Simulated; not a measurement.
# NaGeCl3 (built on the sites of a database entry of CsGeBr3): cost and accuracy of phonon frequencies, part 2 of 3

Wanted: the same phonon run on NaGeCl3 (built on the sites of a database entry of CsGeBr3) at several levels of theory.

DFT PBEsol, scalar-relativistic, plane waves, PAW (the session's first sound run).

So far. Step 4 (Tight relaxation): The forces vanish by symmetry and the pressure is 0.000 GPa, within the tolerances set. The cell now holds 27.03 Å³/atom.

The structure was built from a prototype and need not be the compound's stable phase.

**5. Phonons at this level, cutoff 420 eV, level PBEsol, PAW**

Phonons at the base level, against which the other rungs are read.

Contents of input.yaml:

```yaml
crystal:
  lattice:
    - [5.1317725211, 0.0, 0.0]
    - [0.0, 5.1317725211, 0.0]
    - [0.0, 0.0, 5.1317725211]
  atoms:
    - { symbol: Na, position: [0.0, 0.0, 0.0] }
    - { symbol: Ge, position: [0.5, 0.5, 0.5] }
    - { symbol: Cl, position: [0.5, 0.5, 0.0] }
    - { symbol: Cl, position: [0.5, 0.0, 0.5] }
    - { symbol: Cl, position: [0.0, 0.5, 0.5] }
kpoints:
  mp_grid: { grid: [6, 6, 6] }
hamiltonian:
  xc: pbesol
scf:
  occupations: { method: fixed }
output:
  eigenvalues: true
phonons:
  method: dfpt
  dielectric: true
  rigid_motions: translations
```

Command:

```
$ dft run input.yaml --threads 8 --pin off --max-ram 14336MiB --backend cpu --events-out ev --progress --plain --runs-dir out
```

Numbers of over 12 decimals in the logs are rounded to 6 here.

The log of the run:

```text
[...]
Crystal: 5 atoms, lattice volume = 135.146 Å³
Basis set: ecut = 420 eV, 2601 PW (Γ), exchange–correlation on 72×72×72 points (8 copies of the dense FFT grid, shifted against one another)
Bands: 27, of which v1, the nominal top of the filled ones, is band 22 counted from 1 (21 counted from 0)
Symmetry: 48 space group operations
k-points: 80 of 216 (irreducible under 2 space group operations, time reversal used)
[...]
SCF iter   1: F=—  HF=-8917.146587 eV  |F-HF|=—  |Δ(HF+E_count)|=         —  Δρ=2.60e-3  dr2=1.06e-2  ethr=1.77e-3  ⟨swp⟩=4.8  Hψ=8051  notcnv=0  defer=183
[...]
SCF iter  10: F=-8917.139934 eV  HF=-8917.139934 eV  |F-HF|=7.28e-12  |Δ(HF+E_count)|=  3.00e-10  Δρ=5.41e-8  dr2=4.40e-12  ethr=1.00e-12  ⟨swp⟩=12.2  Hψ=12355  notcnv=0
SCF 1 converged in 10 iterations: F = -8917.139934 eV  dr2 = 4.40e-12
[...]
NSCF: frozen V_eff on 6 k-points
DFPT response loops at Γ: preconditioner auto → none (the input reference at scf.mixing.eps_inf says where Resta's filter doesn't serve); β = 0.50; Broyden in place of MSR1
── the response to a field inside a basis, on 8×8×8 k-points: an SCF that follows is theirs, and a resumed run solves both again ──
Bands: 23, of which v1, the nominal top of the filled ones, is band 22 counted from 1 (21 counted from 0)
k-points: 20
[...]
Eigensolver: Dense (20 Hₖ)
SCF iter   1: F=—  HF=-8917.132883 eV  |F-HF|=—  |Δ(HF+E_count)|=         —  Δρ=2.79e-4  dr2=8.26e-5  ethr=1.00e-1
[...]
SCF iter   5: F=-8917.132865 eV  HF=-8917.132865 eV  |F-HF|=9.09e-10  |Δ(HF+E_count)|=   3.43e-8  Δρ=3.02e-6  dr2=2.61e-8  ethr=3.03e-10
SCF 1 converged in 5 iterations: F = -8917.132865 eV  dr2 = 2.61e-8
[...]
WARN: field response: ε∞ stands inside a basis, on 8×8×8 points; the force constants stand on the 6×6×6 k-mesh, whose period is 7.76 times the interband length at k = (-0.5000, -0.5000, -0.5000), direct gap 0.361 eV, under 14: take them and everything formed from them as unconverged, and compare with a denser kpoints.mp_grid
SCF converged after 10 iterations
Free energy (F): -8917.139934 eV
[...]
Internal energy: -8917.139934 eV  (E = F + TS)
E sigma→0 (E₀):  -8917.139934 eV
Fermi energy:    4.558394 eV
[...]
--- Band table (eV; the first three rows and the last of 80) ---
  k-point 0: bands = [... 18 lower, 0.7072, 0.7881, 0.7881, 0.7881, 5.4204, 9.4726, 9.4726, 9.4818, ... 1 higher]
  k-point 1: bands = [... 18 lower, 0.6640, 0.7651, 0.7651, 0.8284, 5.7173, 9.0287, 9.2767, 9.4144, ... 1 higher]
  k-point 2: bands = [... 18 lower, 0.5804, 0.7638, 0.7638, 1.3674, 6.4483, 7.1180, 8.5864, 9.4073, ... 1 higher]
  k-point 79: bands = [... 18 lower, 1.3598, 1.3598, 1.3598, 4.5584, 4.9194, 4.9194, 4.9194, 6.3895, ... 1 higher]
--- Phonons (Γ-DFPT): 4 representative perturbations + reference, on 80 of 216 k-points (Σ response iterations 12) ---
  k mesh reduced under 2 symmetry operations, with k and −k counted as one. Each operation leaves every solved perturbation unchanged. A smaller set is not considered because the run solves the response to a homogeneous field
  ASR residual: 2.394e-5 → 0.000e0 eV/Å²; symmetrization residual: 3.444e-6 eV/Å²
  ASR residual per site (eV/Å²): 9.09e-6 1.35e-5 2.39e-5 2.39e-5 2.39e-5
  Γ frequencies (cm⁻¹): -90.60 -90.60 -90.60 -45.97 -45.97 -45.97 0.00 0.00 0.00 26.85 26.85 26.85 91.47 91.47 91.47
  ε∞ (high-frequency dielectric tensor):
        7.441756    -0.000000     0.000000
       -0.000000     7.441756     0.000000
        0.000000     0.000000     7.441756
  softest optical mode at Γ: -90.60 cm⁻¹; the repairs (sum rule, projections) moved no ω² at Γ by more than (0.89 cm⁻¹)²
  Born effective charges Z* (e; rows j = field, columns β = displacement):
    site 0:
         1.31109   -0.00000    0.00000
        -0.00000    1.31109    0.00000
         0.00000    0.00000    1.31109
    site 1:
         5.04423    0.00000   -0.00000
         0.00000    5.04423    0.00000
         0.00000    0.00000    5.04423
    site 2:
        -0.54799   -0.00000    0.00000
         0.00000   -0.54799    0.00000
         0.00000    0.00000   -5.25934
    site 3:
        -0.54799    0.00000    0.00000
        -0.00000   -5.25934    0.00000
         0.00000    0.00000   -0.54799
    site 4:
        -5.25934   -0.00000    0.00000
        -0.00000   -0.54799    0.00000
         0.00000    0.00000   -0.54799
  Z* charge neutrality: 5.836e-3 e pre-enforcement
  solved inside a basis spanned on kpoints, on 8×8×8 k-points transformed towards the longest dipole: ε∞ is read to err by 3.4e-2, Z* by 6.1e-2 e (field_mesh: kpoints solves on kpoints); Z* is corrected for what the basis lacks
  optical modes at Γ without the LO–TO term, one row a degenerate level:
      ω (cm⁻¹)  modes    IR ((D/Å)²/amu)
        -90.60      3             8.1354
        -45.97      3            76.3878
         26.85      3             0.0000
         91.47      3             0.0759
  optical modes at Γ + LO–TO along q̂ = [1.0000, 0.0000, 0.0000]:
      ω (cm⁻¹)  modes    IR ((D/Å)²/amu)
        -90.60      2             5.4236
        -87.59      1             0.0217
        -45.97      2            50.9252
         26.85      3             0.0000
         91.40      1             0.0012
         91.47      2             0.0506
        239.09      1            28.1767
  optical modes at Γ + LO–TO along q̂ = [0.0000, 1.0000, 0.0000]:
      ω (cm⁻¹)  modes    IR ((D/Å)²/amu)
        -90.60      2             5.4236
        -87.59      1             0.0217
        -45.97      2            50.9252
         26.85      3             0.0000
         91.40      1             0.0012
         91.47      2             0.0506
        239.09      1            28.1767
  optical modes at Γ + LO–TO along q̂ = [0.0000, 0.0000, 1.0000]:
      ω (cm⁻¹)  modes    IR ((D/Å)²/amu)
        -90.60      2             5.4236
        -87.59      1             0.0217
        -45.97      2            50.9252
         26.85      3             0.0000
         91.40      1             0.0012
         91.47      2             0.0506
        239.09      1            28.1767
```

The job ended after 26 s (8 threads of Arm Neoverse V2, shared host; peak memory 1.5 GiB).

Numbers from this step:

* sum-rule residual before enforcement: 2.39e-5 eV/Å²
* miss of the charge sum rule: 0.005836 e
* estimated error of the dielectric tensor: 0.03448
* estimated error of the Born charges: 0.06137 e
* point group: m-3m
* highest optical mode at the zone centre (no LO-TO term): 91.47 cm⁻¹
* lowest optical zone-centre mode: -90.6 cm⁻¹
* mean high-frequency dielectric constant: 7.442
* largest Born charge (third of the trace): 5.044 e
* top of the zone-centre spectrum with the field: 239.1 cm⁻¹

Without the LO-TO term. Patterns of degenerate modes are one choice out of their space. Modes at Γ, with each element's share of the kinetic energy (negative means imaginary):

```tsv
mode	frequency (cm⁻¹)	symmetry	Na %	Ge %	Cl %
1	-90.6	T1u	80	0	20
2	-90.6	T1u	80	0	20
3	-90.6	T1u	80	0	20
4	-46.0	T1u	0	35	65
5	-46.0	T1u	0	35	65
6	-46.0	T1u	0	35	65
7	0.0	acoustic	11	36	53
8	0.0	acoustic	11	36	53
9	0.0	acoustic	11	36	53
10	26.9	T2u	0	0	100
11	26.9	T2u	0	0	100
12	26.9	T2u	0	0	100
13	91.5	T1u	8	29	62
14	91.5	T1u	8	29	62
15	91.5	T1u	8	29	62
```

Displacements in mode 1 (-90.6 cm⁻¹), the largest set to 1:
```
Na1  0.01 -0.06  1.00
Ge2  0.00  0.00 -0.01
Cl3  0.00  0.02 -0.06
Cl4  0.00  0.00 -0.28
Cl5  0.00  0.02 -0.28
```

Displacements in mode 14 (91.5 cm⁻¹), the largest set to 1:
```
Na1  0.00  0.22 -0.76
Ge2  0.00 -0.23  0.80
Cl3  0.00  0.29  0.86
Cl4  0.00 -0.25 -1.00
Cl5  0.00  0.29 -1.00
```

Optical modes at the zone centre, without and with the macroscopic field of the longitudinal modes; each column is sorted by frequency, so a row need not hold one and the same mode. Modes with and without the field, by row:

```tsv
rank among optical modes	no field (cm⁻¹)	q along (1, 0, 0) (cm⁻¹)
1	-90.6	-90.6
2	-90.6	-90.6
3	-90.6	-87.6
4	-46	-46
5	-46	-46
6	-46	26.9
7	26.9	26.9
8	26.9	26.9
9	26.9	91.4
10	91.5	91.5
11	91.5	91.5
12	91.5	239.1
```

High-frequency dielectric tensor:

```
7.44 0.00 0.00
0.00 7.44 0.00
0.00 0.00 7.44
```

Born charge (rows field, columns displacement) (e), principal values of the symmetric part by kind of site:

```tsv
atom	atoms with these values	low	middle	high	mean
Na1	1	1.31	1.31	1.31	1.31
Ge2	1	5.04	5.04	5.04	5.04
Cl3	3	-5.26	-0.55	-0.55	-2.12
```

In full for Cl3:

```
-0.55  0.00  0.00
 0.00 -0.55  0.00
 0.00  0.00 -5.26
```

Transverse modes; imaginary modes are left out. Infrared lines, with heights relative to the strongest:

```tsv
position (cm⁻¹)	label	relative intensity
27	T2u	0.0
92	T1u	100
```

Acoustic zeros apart, the lowest mode solved is imaginary, 90.6i cm⁻¹, so the energy falls along it.

The log warns of the k mesh: “the force constants stand on the 6×6×6 k-mesh, whose period is 7.76 times the interband length at k = (-0.5000, -0.5000, -0.5000), direct gap 0.361 eV, under 14: take them and everything formed from them as unconverged”.

**6. Relaxation at the next level, cutoff 420 eV, level LDA, PAW**

LDA is the simplest rung. It overbinds, so a smaller cell is to be expected. The cell is relaxed at this level first, starting from the base cell; the level goes from PBEsol, PAW to LDA, PAW.

This step: DFT LDA, scalar-relativistic, plane waves, PAW.

input.yaml, the sections that differ from step 5:

```yaml
hamiltonian:
  xc: lda
output:
  forces: true
  stress: true
  eigenvalues: true
relax:
  adjacent_minimum: "off"
  f_tol: 0.001
  max_steps: 60
  cell: { stress_tol: 0.01 }
# crystal, kpoints, scf: as in step 5
# phonons: removed
```

The log of the run:

```text
[...]
Crystal: 5 atoms, lattice volume = 135.146 Å³
Basis set: ecut = 420 eV, 2601 PW (Γ)
Bands: 27, of which v1, the nominal top of the filled ones, is band 22 counted from 1 (21 counted from 0)
Symmetry: 48 space group operations
[...]
k-points: 20 of 216
[...]
--- Relaxed structure (4 steps of the walk, 4 accepted, 1 SCFs on fresh bases) ---
[...]
cell:  # Å, volume = 129.3463 Å³
    - [5.057292, 0, 0]
    - [0, 5.057292, 0]
    - [0, 0, 5.057292]
  atoms:
    - { symbol: Na, position: [0, 0, 0] }
    - { symbol: Ge, position: [0.500000, 0.500000, 0.500000] }
    - { symbol: Cl, position: [0.500000, 0.500000, 0] }
    - { symbol: Cl, position: [0.500000, 0, 0.500000] }
    - { symbol: Cl, position: [0, 0.500000, 0.500000] }
[key lines of the parts left out:]
SCF converged after 7 iterations
Free energy (F): -8819.724754 eV
Fermi energy:    5.006528 eV
P = ⅓ Tr σ = 0.0019 GPa (0.019 kbar)
```

Elapsed: 2.9 s, on 8 threads; peak memory 0.53 GiB.

Step by step:

```tsv
step	energy less that of the first step (eV)	largest force component (eV/Å)	pressure (GPa)	volume (Å³)
1	0.0000	0.0000	-1.33	135.15
2	-0.0220	0.0000	-0.49	131.34
3	-0.0252	0.0000	0.03	129.21
4	-0.0252	0.0000	0.00	129.35
5*	-0.0249	0.0000	0.00	129.35
```

Relaxation steps marked * repeat the geometry before them on a plane-wave basis chosen anew for their cell, so energy and pressure can jump there.

The run keeps the 48 symmetry operations that it works with, so distortions that break them were not tested.

```tsv
conventional cell, symmetrised	before	after	change
a (Å)	5.132	5.057	-1.5 %
b (Å)	5.132	5.057	-1.5 %
c (Å)	5.132	5.057	-1.5 %
volume (Å³/atom)	27.03	25.87	-4.3 %
```

Final coordinates:

```xyz
5
Lattice="5.0573 0.0000 0.0000 0.0000 5.0573 0.0000 0.0000 0.0000 5.0573" Properties=species:S:1:pos:R:3 pbc="T T T"
Na    0.0000    0.0000    0.0000
Ge    2.5286    2.5286    2.5286
Cl    2.5286    2.5286    0.0000
Cl    2.5286    0.0000    2.5286
Cl    0.0000    2.5286    2.5286
```

This step gave:

* pressure: 0.001942 GPa
* gap on the k-mesh: 0.1219 eV
* volume per atom: 25.87 Å³
* direct gap on mesh: 0.1219 eV

The volume is 25.87 Å³/atom, -4.3 % against the base level.

The cell shrank by 4.3 % in volume.

**7. Phonons at this level, cutoff 420 eV, level LDA, PAW**

Phonons at this level's own cell.

Contents of input.yaml:

```yaml
crystal:
  lattice:
    - [5.0572919764, 0.0, 0.0]
    - [0.0, 5.0572919764, 0.0]
    - [0.0, 0.0, 5.0572919764]
  atoms:
    - { symbol: Na, position: [0.0, 0.0, 0.0] }
    - { symbol: Ge, position: [0.5, 0.5, 0.5] }
    - { symbol: Cl, position: [0.5, 0.5, 0.0] }
    - { symbol: Cl, position: [0.5, 0.0, 0.5] }
    - { symbol: Cl, position: [0.0, 0.5, 0.5] }
kpoints:
  mp_grid: { grid: [6, 6, 6] }
hamiltonian:
  xc: lda
scf:
  occupations: { method: fixed }
output:
  eigenvalues: true
phonons:
  method: dfpt
```

The log of the run:

```text
zone centre: on kpoints.mp_grid the ground state, and the responses unless they are solved on pairs of k-points, stand on 64 of the mesh's 216 k-points, reduced under 8 symmetry operations, with k and −k counted as one. Each operation leaves every solved displacement unchanged or reverses it
[...]
Crystal: 5 atoms, lattice volume = 129.346 Å³
[...]
k-point 2: bands = [... 18 lower, 0.6906, 0.9012, 0.9012, 1.5793, 6.4364, 7.4457, 8.6017, 9.6932, ... 1 higher]
  k-point 63: bands = [... 18 lower, 1.5518, 1.5518, 1.5518, 5.0065, 5.1284, 5.1284, 5.1284, 6.2913, ... 1 higher]
[...]
ASR residual: 9.802e-6 → 0.000e0 eV/Å²; symmetrization residual: 5.142e-6 eV/Å²
  ASR residual per site (eV/Å²): 9.80e-6 4.77e-6 5.47e-6 5.47e-6 5.47e-6
[...]
non-analytic LO–TO correction: not included (Born effective charges unavailable; polar crystals: no LO–TO splitting at Γ)
[key lines of the parts left out:]
SCF converged after 10 iterations
Free energy (F): -8819.724756 eV
Fermi energy:    5.006527 eV
```

It took 11 s on 8 threads; peak memory 1.1 GiB.

Without the LO-TO term. Patterns of degenerate modes are one choice out of their space. The modes at Γ (shares of kinetic energy by element, %) (negative means imaginary):

```tsv
mode	frequency (cm⁻¹)	symmetry	Na %	Ge %	Cl %
1	-101.5	T1u	69	0	31
2	-101.5	T1u	69	0	31
3	-101.5	T1u	69	0	31
4	-15.9	T1u	11	1	87
5	-15.9	T1u	11	1	88
6	-15.9	T1u	11	1	88
7	0.0	acoustic	11	36	53
8	0.0	acoustic	11	36	53
9	0.0	acoustic	11	36	53
10	5.2	T2u	0	0	100
11	5.2	T2u	0	0	100
12	5.2	T2u	0	0	100
13	77.3	T1u	8	63	29
14	77.3	T1u	8	63	29
15	77.3	T1u	8	63	29
```

Displacements in mode 3 (-101.5 cm⁻¹), the largest set to 1:
```
Na1  1.00  0.00  0.00
Ge2 -0.01  0.00  0.00
Cl3 -0.37  0.00  0.00
Cl4 -0.37  0.00  0.00
Cl5  0.12  0.00  0.00
```

Displacements in mode 15 (77.3 cm⁻¹), the largest set to 1:
```
Na1  0.01  0.08 -0.63
Ge2 -0.01 -0.12  1.00
Cl3  0.01  0.08 -0.36
Cl4  0.01  0.04 -0.64
Cl5  0.00  0.08 -0.64
```

The highest optical mode at the zone centre (no LO-TO term) is 77.3 cm⁻¹, -14.2 cm⁻¹ against the base run, at a volume -4.3 % from the base. Acoustic zeros apart, the lowest mode solved is imaginary, 101.5i cm⁻¹, so the energy falls along it.

**8. Relaxation at the next level, cutoff 420 eV, level PBE, PAW**

PBE is the common GGA; it tends to give cells a little large. The cell is relaxed at this level first, starting from the base cell; the level goes from PBEsol, PAW to PBE, PAW.

This step: DFT PBE, scalar-relativistic, plane waves, PAW.

Contents of input.yaml:

```yaml
crystal:
  lattice:
    - [5.1317725211, 0.0, 0.0]
    - [0.0, 5.1317725211, 0.0]
    - [0.0, 0.0, 5.1317725211]
  atoms:
    - { symbol: Na, position: [0.0, 0.0, 0.0] }
    - { symbol: Ge, position: [0.5, 0.5, 0.5] }
    - { symbol: Cl, position: [0.5, 0.5, 0.0] }
    - { symbol: Cl, position: [0.5, 0.0, 0.5] }
    - { symbol: Cl, position: [0.0, 0.5, 0.5] }
kpoints:
  mp_grid: { grid: [6, 6, 6] }
hamiltonian:
  xc: pbe
scf:
  occupations: { method: fixed }
output:
  forces: true
  stress: true
  eigenvalues: true
relax:
  adjacent_minimum: "off"
  f_tol: 0.001
  max_steps: 60
  cell: { stress_tol: 0.01 }
```

The log of the run:

```text
[...]
Crystal: 5 atoms, lattice volume = 135.146 Å³
Basis set: ecut = 420 eV, 2601 PW (Γ), exchange–correlation on 72×72×72 points (8 copies of the dense FFT grid, shifted against one another)
Bands: 27, of which v1, the nominal top of the filled ones, is band 22 counted from 1 (21 counted from 0)
Symmetry: 48 space group operations
[...]
k-points: 20 of 216
[...]
--- Relaxed structure (4 steps of the walk, 4 accepted, 1 SCFs on fresh bases) ---
[...]
cell:  # Å, volume = 142.7345 Å³
    - [5.226084, 0, 0]
    - [0, 5.226084, 0]
    - [0, 0, 5.226084]
  atoms:
    - { symbol: Na, position: [0, 0, 0] }
    - { symbol: Ge, position: [0.5, 0.5, 0.5] }
    - { symbol: Cl, position: [0.5, 0.5, 0] }
    - { symbol: Cl, position: [0.5, 0, 0.5] }
    - { symbol: Cl, position: [0, 0.5, 0.5] }
[key lines of the parts left out:]
SCF converged after 10 iterations
Free energy (F): -9025.270811 eV
Fermi energy:    3.752856 eV
P = ⅓ Tr σ = 0.0018 GPa (0.018 kbar)
```

Run time: 3.1 s. Hardware: 8 threads; peak memory 0.55 GiB; 21 s of CPU time.

Step by step:

```tsv
step	energy less that of the first step (eV)	largest force component (eV/Å)	pressure (GPa)	volume (Å³)
1	0.0000	0.0000	1.64	135.15
2	-0.0320	0.0000	0.56	139.93
3	-0.0367	0.0000	0.04	142.52
4	-0.0367	0.0000	0.00	142.73
5*	-0.0370	0.0000	0.00	142.73
```

Relaxation steps marked * repeat the geometry before them on a plane-wave basis chosen anew for their cell, so energy and pressure can jump there.

Forces are held to the 48 operations that the run works with; a distortion that breaks them can't arise in this run.

```tsv
conventional cell, symmetrised	before	after	change
a (Å)	5.132	5.226	+1.8 %
b (Å)	5.132	5.226	+1.8 %
c (Å)	5.132	5.226	+1.8 %
volume (Å³/atom)	27.03	28.55	+5.6 %
```

Final coordinates:

```xyz
5
Lattice="5.2261 0.0000 0.0000 0.0000 5.2261 0.0000 0.0000 0.0000 5.2261" Properties=species:S:1:pos:R:3 pbc="T T T"
Na    0.0000    0.0000    0.0000
Ge    2.6130    2.6130    2.6130
Cl    2.6130    2.6130    0.0000
Cl    2.6130    0.0000    2.6130
Cl    0.0000    2.6130    2.6130
```

The volume is 28.55 Å³/atom, +5.6 % against the base level.

**9. Phonons at this level, cutoff 420 eV, level PBE, PAW**

Phonons at this level's own cell.

Contents of input.yaml:

```yaml
crystal:
  lattice:
    - [5.2260835459, 0.0, 0.0]
    - [0.0, 5.2260835459, 0.0]
    - [0.0, 0.0, 5.2260835459]
  atoms:
    - { symbol: Na, position: [0.0, 0.0, 0.0] }
    - { symbol: Ge, position: [0.5, 0.5, 0.5] }
    - { symbol: Cl, position: [0.5, 0.5, 0.0] }
    - { symbol: Cl, position: [0.5, 0.0, 0.5] }
    - { symbol: Cl, position: [0.0, 0.5, 0.5] }
kpoints:
  mp_grid: { grid: [6, 6, 6] }
hamiltonian:
  xc: pbe
scf:
  occupations: { method: fixed }
output:
  eigenvalues: true
phonons:
  method: dfpt
  dielectric: true
  rigid_motions: translations
```

The log of the run:

```text
[...]
Crystal: 5 atoms, lattice volume = 142.735 Å³
Basis set: ecut = 420 eV, 2801 PW (Γ), exchange–correlation on 72×72×72 points (8 copies of the dense FFT grid, shifted against one another)
Bands: 27, of which v1, the nominal top of the filled ones, is band 22 counted from 1 (21 counted from 0)
Symmetry: 48 space group operations
k-points: 80 of 216 (irreducible under 2 space group operations, time reversal used)
[...]
optical modes at Γ + LO–TO along q̂ = [1.0000, 0.0000, 0.0000]:
      ω (cm⁻¹)  modes    IR ((D/Å)²/amu)
[...]
optical modes at Γ + LO–TO along q̂ = [0.0000, 1.0000, 0.0000]:
      ω (cm⁻¹)  modes    IR ((D/Å)²/amu)
[...]
optical modes at Γ + LO–TO along q̂ = [0.0000, 0.0000, 1.0000]:
      ω (cm⁻¹)  modes    IR ((D/Å)²/amu)
[...]
22.32      3             0.0000
         98.16      1             0.0209
         98.88      2             0.2911
        239.86      1            25.7525
[key lines of the parts left out:]
SCF converged after 9 iterations
Free energy (F): -9025.270811 eV
Fermi energy:    3.752852 eV
```

Wall time 26 s (8 threads); peak memory 1.6 GiB; 3.1 min of CPU time.

The highest optical mode at the zone centre (no LO-TO term) is 98.9 cm⁻¹, +7.4 cm⁻¹ against the base run, at a volume +5.6 % from the base. Acoustic zeros apart, the lowest mode solved is imaginary, 93.8i cm⁻¹, so the energy falls along it.

The log warns of the k mesh: “the force constants stand on the 6×6×6 k-mesh, whose period is 8.62 times the interband length at k = (-0.5000, -0.5000, -0.5000), direct gap 0.778 eV, under 14: take them and everything formed from them as unconverged”.

(Part 2 of 3 ends here.)

[Logs are printed without paths, hosts, clocks, repeated set-up lines and the standing remarks that a program may print on its own settings, such as how far it seeks lower states.]

[Hosts, paths, dates, database ids (printed as entryN), source tags and the programs' standing remarks are cut or masked in the printed files.]
